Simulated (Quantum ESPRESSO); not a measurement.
# 2H-WSSe, 1 layer, stepped through biaxial strain, part 5 of 7

Wanted: a table for 2H-WSSe, 1 layer against biaxial strain, and what can be fitted to it.

Quantum ESPRESSO 7.5; plane-wave DFT, PBE, GBRV ultrasoft pseudopotentials.

So far. Step 3 (Relaxing the ions, -4 %): The relaxation lowers the energy by 16 meV an atom. Step 6 (Bands along a path, -4 %): Along this path the valence top lies at K and the conduction bottom between K and Γ.

**7. Relaxation with pw.x, -3 %**

Input file m1.relax.in:

```
&control
  prefix = 'm1.relax'
  outdir = './out'
  pseudo_dir = './pseudo'
  nstep = 40
  forc_conv_thr = 0.0003
  calculation = 'relax'
  tstress = .true.
/
&system
  ibrav = 0
  nat = 3
  ntyp = 3
  ecutwfc = 50
  ecutrho = 250
  occupations = 'smearing'
  smearing = 'fd'
  degauss = 0.002
/
&electrons
  conv_thr = 1e-09
  mixing_beta = 0.4
  electron_maxstep = 120
  mixing_mode = 'plain'
/
&ions
/
ATOMIC_SPECIES
  Se  78.9710  se_pbe_v1.uspp.F.UPF
  W   183.8400  w_pbe_v1.2.uspp.F.UPF
  S   32.0600  s_pbe_v1.4.uspp.F.UPF
CELL_PARAMETERS angstrom
  3.15340125125000 0.00000000000000 0.00000000000000
  -1.57670062611000 2.73092559176000 0.00000000000000
  0.00000000000000 0.00000000000000 18.60481280800000
ATOMIC_POSITIONS crystal
  Se  0.333333333300 0.666666666700 0.412920566000
  W   0.000000000000 0.000000000000 0.505096584000
  S   0.333333333300 0.666666666700 0.587804651600
K_POINTS automatic
  12 12 1 0 0 0
```

Started as:

```sh
OMP_NUM_THREADS=1 mpirun -n 4 pw.x -nk 4 -in m1.relax.in > m1.relax.out
```

The log of the run:

```text
[banner, memory and clock lines left out]
Program PWSCF v.7.5 starts
[...]
Message from routine setup:
[...]
number of electrons       =        26.00
     number of Kohn-Sham states=           17
     kinetic-energy cutoff     =      50.0000  Ry
     charge density cutoff     =     250.0000  Ry
[...]
number of k points=    19  Fermi-Dirac smearing, width (Ry)=  0.0020
[...]
Dense  grid:    71835 G-vectors     FFT dimensions: (  30,  30, 180)
[...]
negative rho (up, down):  6.193E-02 0.000E+00
     Starting wfcs are   21 randomized atomic wfcs
[...]
negative rho (up, down):  6.337E-02 0.000E+00
[...]
estimated scf accuracy    <       0.11408094 Ry
[...]
negative rho (up, down):  6.377E-02 0.000E+00
[...]
estimated scf accuracy    <       0.16638685 Ry
[...]
negative rho (up, down):  6.492E-02 0.000E+00
[...]
estimated scf accuracy    <       0.03206647 Ry
[...]
negative rho (up, down):  6.539E-02 0.000E+00
[...]
estimated scf accuracy    <       0.00250391 Ry
[...]
negative rho (up, down):  6.601E-02 0.000E+00
[...]
estimated scf accuracy    <       0.00087956 Ry
[...]
negative rho (up, down):  6.606E-02 0.000E+00
[...]
estimated scf accuracy    <       0.00002075 Ry
[...]
negative rho (up, down):  6.599E-02 0.000E+00
[...]
estimated scf accuracy    <       0.00000517 Ry
[...]
negative rho (up, down):  6.598E-02 0.000E+00
[...]
estimated scf accuracy    <       0.00000271 Ry
[...]
negative rho (up, down):  6.596E-02 0.000E+00
[...]
estimated scf accuracy    <       0.00000011 Ry
[...]
negative rho (up, down):  6.596E-02 0.000E+00
[...]
estimated scf accuracy    <          6.8E-09 Ry
[...]
negative rho (up, down):  6.595E-02 0.000E+00
[...]
estimated scf accuracy    <          1.1E-09 Ry
[...]
negative rho (up, down):  6.595E-02 0.000E+00
[...]
the Fermi energy is     1.4527 ev
!    total energy              =    -226.98426166 Ry
     estimated scf accuracy    <          7.8E-11 Ry
     smearing contrib. (-TS)   =      -0.00000000 Ry
     internal energy E=F+TS    =    -226.98426166 Ry
[...]
one-electron contribution =    -994.10661983 Ry
     hartree contribution      =     497.85954504 Ry
     xc contribution           =     -79.59535106 Ry
     ewald contribution        =     348.85816419 Ry
     convergence has been achieved in  12 iterations
     negative rho (up, down):  6.595E-02 0.000E+00
[...]
Total force =     0.039478     Total SCF correction =     0.000035
[...]
negative rho (up, down):  6.595E-02 0.000E+00
[...]
negative rho (up, down):  6.598E-02 0.000E+00
[...]
negative rho (up, down):  6.596E-02 0.000E+00
[...]
estimated scf accuracy    <       0.00011967 Ry
[...]
negative rho (up, down):  6.597E-02 0.000E+00
[...]
estimated scf accuracy    <       0.00021596 Ry
[...]
negative rho (up, down):  6.597E-02 0.000E+00
[...]
estimated scf accuracy    <       0.00001804 Ry
[...]
negative rho (up, down):  6.596E-02 0.000E+00
[...]
estimated scf accuracy    <       0.00001400 Ry
[...]
negative rho (up, down):  6.596E-02 0.000E+00
[...]
estimated scf accuracy    <       0.00000041 Ry
[...]
negative rho (up, down):  6.596E-02 0.000E+00
[...]
estimated scf accuracy    <       0.00000016 Ry
[...]
negative rho (up, down):  6.596E-02 0.000E+00
[...]
estimated scf accuracy    <       0.00000001 Ry
[...]
negative rho (up, down):  6.596E-02 0.000E+00
[...]
the Fermi energy is     1.4082 ev
!    total energy              =    -226.98549691 Ry
     estimated scf accuracy    <          8.6E-10 Ry
     smearing contrib. (-TS)   =      -0.00000000 Ry
     internal energy E=F+TS    =    -226.98549691 Ry
[...]
one-electron contribution =    -990.19700393 Ry
     hartree contribution      =     495.91478477 Ry
     xc contribution           =     -79.56928419 Ry
     ewald contribution        =     346.86600644 Ry
     convergence has been achieved in   8 iterations
     negative rho (up, down):  6.596E-02 0.000E+00
[...]
Total force =     0.023230     Total SCF correction =     0.000146
[...]
negative rho (up, down):  6.596E-02 0.000E+00
[...]
negative rho (up, down):  6.599E-02 0.000E+00
[...]
negative rho (up, down):  6.597E-02 0.000E+00
[...]
estimated scf accuracy    <       0.00014256 Ry
[...]
negative rho (up, down):  6.597E-02 0.000E+00
[...]
estimated scf accuracy    <       0.00025337 Ry
[...]
negative rho (up, down):  6.597E-02 0.000E+00
[...]
estimated scf accuracy    <       0.00001727 Ry
[...]
negative rho (up, down):  6.597E-02 0.000E+00
[...]
estimated scf accuracy    <       0.00002100 Ry
[...]
negative rho (up, down):  6.597E-02 0.000E+00
[...]
estimated scf accuracy    <       0.00000061 Ry
[...]
negative rho (up, down):  6.597E-02 0.000E+00
[...]
estimated scf accuracy    <       0.00000021 Ry
[...]
negative rho (up, down):  6.597E-02 0.000E+00
[...]
estimated scf accuracy    <       0.00000001 Ry
[...]
negative rho (up, down):  6.597E-02 0.000E+00
[...]
estimated scf accuracy    <          1.7E-09 Ry
[...]
negative rho (up, down):  6.597E-02 0.000E+00
[...]
the Fermi energy is     1.3587 ev
!    total energy              =    -226.98612940 Ry
     estimated scf accuracy    <          9.5E-11 Ry
     smearing contrib. (-TS)   =      -0.00000000 Ry
     internal energy E=F+TS    =    -226.98612940 Ry
[...]
one-electron contribution =    -985.92590478 Ry
     hartree contribution      =     493.79024125 Ry
     xc contribution           =     -79.54125228 Ry
     ewald contribution        =     344.69078641 Ry
     convergence has been achieved in   9 iterations
     negative rho (up, down):  6.597E-02 0.000E+00
[...]
Total force =     0.006197     Total SCF correction =     0.000052
[...]
negative rho (up, down):  6.597E-02 0.000E+00
[...]
negative rho (up, down):  6.598E-02 0.000E+00
[...]
negative rho (up, down):  6.597E-02 0.000E+00
[...]
estimated scf accuracy    <       0.00001918 Ry
[...]
negative rho (up, down):  6.598E-02 0.000E+00
[...]
estimated scf accuracy    <       0.00003554 Ry
[...]
negative rho (up, down):  6.598E-02 0.000E+00
[...]
estimated scf accuracy    <       0.00000244 Ry
[...]
negative rho (up, down):  6.598E-02 0.000E+00
[...]
estimated scf accuracy    <       0.00000261 Ry
[...]
negative rho (up, down):  6.598E-02 0.000E+00
[...]
estimated scf accuracy    <       0.00000008 Ry
[...]
negative rho (up, down):  6.597E-02 0.000E+00
[...]
estimated scf accuracy    <       0.00000003 Ry
[...]
negative rho (up, down):  6.597E-02 0.000E+00
[...]
estimated scf accuracy    <          1.9E-09 Ry
[...]
negative rho (up, down):  6.597E-02 0.000E+00
[...]
estimated scf accuracy    <          1.3E-10 Ry
[...]
negative rho (up, down):  6.597E-02 0.000E+00
[...]
the Fermi energy is     1.3403 ev
!    total energy              =    -226.98617933 Ry
     estimated scf accuracy    <          1.7E-11 Ry
     smearing contrib. (-TS)   =      -0.00000000 Ry
     internal energy E=F+TS    =    -226.98617933 Ry
[...]
one-electron contribution =    -984.37262280 Ry
     hartree contribution      =     493.01739755 Ry
     xc contribution           =     -79.53117362 Ry
     ewald contribution        =     343.90021955 Ry
     convergence has been achieved in   9 iterations
     negative rho (up, down):  6.597E-02 0.000E+00
[...]
Total force =     0.000185     Total SCF correction =     0.000010
[...]
negative rho (up, down):  6.597E-02 0.000E+00
[...]
```

Run time: 78 s. Hardware: 4 MPI ranks of Arm Neoverse V1, shared host; peak memory 0.81 GiB; 5.2 min of CPU time.

Relaxation path:

```tsv
step	energy less that of the first step (eV)	largest force (eV/Å)
1	0.0000	0.7263
2	-0.0168	0.4301
3	-0.0254	0.1151
4	-0.0261	0.0037
```

The atoms that moved most (Å):

```tsv
atom	dx	dy	dz	length
Se1	0.000	0.000	-0.037	0.037
S3	0.000	0.000	0.037	0.037
```

Final coordinates:

```
Se W S
1.0
     3.15340    0.00000    0.00000
    -1.57670    2.73093    0.00000
     0.00000    0.00000   18.60481
Se W S
1 1 1
Direct
  0.33333 0.66667 0.41093
  0.00000 0.00000 0.50512
  0.33333 0.66667 0.58977
```

The relaxation lowers the energy by 9 meV an atom.

Read from the output:

| Property | Result |
| --- | --- |
| free energy | -3088.3043 eV |
| Fermi energy | 1.340 eV |

**8. Self-consistent run, -3 %**

Input file m1.scf.in:

```
&control
  prefix = 'm1.scf'
  outdir = './out'
  pseudo_dir = './pseudo'
  calculation = 'scf'
  tprnfor = .true.
  tefield = .true.
  dipfield = .true.
/
&system
  ibrav = 0
  nat = 3
  ntyp = 3
  ecutwfc = 40
  ecutrho = 200
  occupations = 'smearing'
  smearing = 'fd'
  degauss = 0.002
  edir = 3
  emaxpos = 0.97
  eopreg = 0.04
  eamp = 0.0
  nbnd = 17
/
&electrons
  conv_thr = 1e-09
  mixing_beta = 0.4
  electron_maxstep = 120
  mixing_mode = 'plain'
/
ATOMIC_SPECIES
  Se  78.9710  se_pbe_v1.uspp.F.UPF
  W   183.8400  w_pbe_v1.2.uspp.F.UPF
  S   32.0600  s_pbe_v1.4.uspp.F.UPF
CELL_PARAMETERS angstrom
  3.15340125125000 0.00000000000000 0.00000000000000
  -1.57670062611000 2.73092559176000 0.00000000000000
  0.00000000000000 0.00000000000000 18.60481280800000
ATOMIC_POSITIONS crystal
  Se  0.333333333300 0.666666666700 0.410930488100
  W   0.000000000000 0.000000000000 0.505122985500
  S   0.333333333300 0.666666666700 0.589768328100
K_POINTS automatic
  12 12 1 0 0 0
```

Started as:

```sh
OMP_NUM_THREADS=1 mpirun -n 4 pw.x -nk 4 -in m1.scf.in > m1.scf.out
```

The log of the run:

```text
[banner, memory and clock lines left out]
Program PWSCF v.7.5 starts
[...]
number of electrons       =        26.00
     number of Kohn-Sham states=           17
     kinetic-energy cutoff     =      40.0000  Ry
     charge density cutoff     =     200.0000  Ry
[...]
number of k points=    74  Fermi-Dirac smearing, width (Ry)=  0.0020
[...]
Dense  grid:    51861 G-vectors     FFT dimensions: (  27,  27, 160)
[...]
negative rho (up, down):  6.436E-02 0.000E+00
[...]
Starting wfcs are   21 randomized atomic wfcs
[...]
negative rho (up, down):  6.530E-02 0.000E+00
[...]
estimated scf accuracy    <       0.12549738 Ry
[...]
negative rho (up, down):  6.549E-02 0.000E+00
[...]
estimated scf accuracy    <       0.47825338 Ry
[...]
negative rho (up, down):  6.634E-02 0.000E+00
[...]
estimated scf accuracy    <       0.04212693 Ry
[...]
negative rho (up, down):  6.675E-02 0.000E+00
[...]
estimated scf accuracy    <       0.00485365 Ry
[...]
negative rho (up, down):  6.737E-02 0.000E+00
[...]
estimated scf accuracy    <       0.00089175 Ry
[...]
negative rho (up, down):  6.744E-02 0.000E+00
[...]
estimated scf accuracy    <       0.00004238 Ry
[...]
negative rho (up, down):  6.739E-02 0.000E+00
[...]
estimated scf accuracy    <       0.00000481 Ry
[...]
negative rho (up, down):  6.739E-02 0.000E+00
[...]
estimated scf accuracy    <       0.00000415 Ry
[...]
negative rho (up, down):  6.737E-02 0.000E+00
[...]
estimated scf accuracy    <       0.00000020 Ry
[...]
negative rho (up, down):  6.736E-02 0.000E+00
[...]
estimated scf accuracy    <       0.00000004 Ry
[...]
negative rho (up, down):  6.736E-02 0.000E+00
[...]
Total length         33.7517 bohr
[...]
estimated scf accuracy    <          4.0E-09 Ry
[...]
negative rho (up, down):  6.736E-02 0.000E+00
[...]
Computed dipole along edir(3) :
        Dipole               -0.0684 Ry au,         -0.1738 Debye
        Dipole field         -0.0008 Ry au,
        Potential amp.        0.0536 Ry
        Total length         33.7517 bohr
[...]
the Fermi energy is     1.3441 ev
!    total energy              =    -226.98082110 Ry
     estimated scf accuracy    <          1.7E-10 Ry
     smearing contrib. (-TS)   =      -0.00000000 Ry
     internal energy E=F+TS    =    -226.98082110 Ry
[...]
one-electron contribution =    -984.34610283 Ry
     hartree contribution      =     492.99708727 Ry
     xc contribution           =     -79.53207936 Ry
     ewald contribution        =     343.90021951 Ry
     electric field correction =       0.00005431 Ry
     convergence has been achieved in  12 iterations
     negative rho (up, down):  6.736E-02 0.000E+00
[...]
Total force =     0.000494     Total SCF correction =     0.000059
[...]
```

Run time: 40 s. Hardware: 4 MPI ranks; peak memory 0.44 GiB; 2.7 min of CPU time.

This step gave:

```
free energy                          : -3088.2314 eV
Fermi energy                         : 1.344 eV
dipole along the normal              : -0.03618 e·Å
valence top, on the run's zero       : 0.4749 eV
conduction bottom, on the run's zero : 2.129 eV
gap by band count                    : 1.654 eV
```

(Part 5 of 7 ends here.)

[Logs are printed without paths, hosts, clocks, repeated set-up lines and the standing remarks that a program may print on its own settings, such as how far it seeks lower states.]

[Hosts, paths, dates, database ids (printed as entryN), source tags and the programs' standing remarks are cut or masked in the printed files.]

[Maps of the electrostatic potential energy from the unnamed code leave out the sawtooth potential of an applied field or a dipole correction, so their vacuum need not be flat; planar profiles and work functions include it.]
